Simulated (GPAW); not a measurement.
### STM contrast on 1T-CdBr2 monolayer

The cell holds 3 atoms: 2 Br and 1 Cd. Its edges and angles: a = 4.056 Å, b = 4.056 Å, c = 19.138 Å, α = 90.0°, β = 90.0°, γ = 120.0°. Vacuum lies along c.

```
method                                                                           : GPAW, PAW setups; slab in vacuum (and 1 further level or step)
program                                                                          : GPAW 26.7.0
settings of one run                                                              : mode pw, cutoff 400 eV, PBE, k mesh (9, 9), fermi-dirac smearing, smearing width 0.05 eV, nbands 160, dipole on, probe 5.8 Å, height 3 Å, vac 8 Å, STM (-2, -1, 1.5) V
cost                                                                             : 2 runs, 4.9 min in all on 1 thread of INTEL XEON PLATINUM 8581C at 2.10GHz (Emerald Rapids), shared host (the runs of this entry)
notes                                                                            : The images are of Tersoff-Hamann type: an s-wave tip, no tip-sample forces, heights closer than in a microscope. The layer’s cell and atoms come from the relaxation; spin-orbit coupling and temperature are left out.
work function, both faces (Fermi level placed in the gap by the smearing)        : 5.36 eV
ionisation energy from the upper face (highest filled level on the mesh)         : 7.29 eV
electron affinity from the upper face (lowest empty Kohn-Sham level on the mesh) : 4.06 eV
dipole along the normal                                                          : -2.9e-4 e Å
corrugation at 1.5 V                                                             : 0.194 Å
```

At 1.5 V the tip height varies by 0.19 Å over the cell. Negative sample bias images filled states, positive bias empty ones. The levels nearest the Fermi level on the mesh lie 3.23 eV apart, so the slab is gapped there: the smearing puts the Fermi level inside the gap, and from either face the ionisation energy is the work function plus 1.9 eV. Both are Kohn-Sham levels on the mesh, and semilocal gaps are too small, so the affinity tends to come out too large and the ionisation energy too small.

[Logs are printed without paths, hosts, clocks, repeated set-up lines and the standing remarks that a program may print on its own settings, such as how far it seeks lower states.]

[Hosts, paths, dates, database ids (printed as entryN), source tags and the programs' standing remarks are cut or masked in the printed files.]
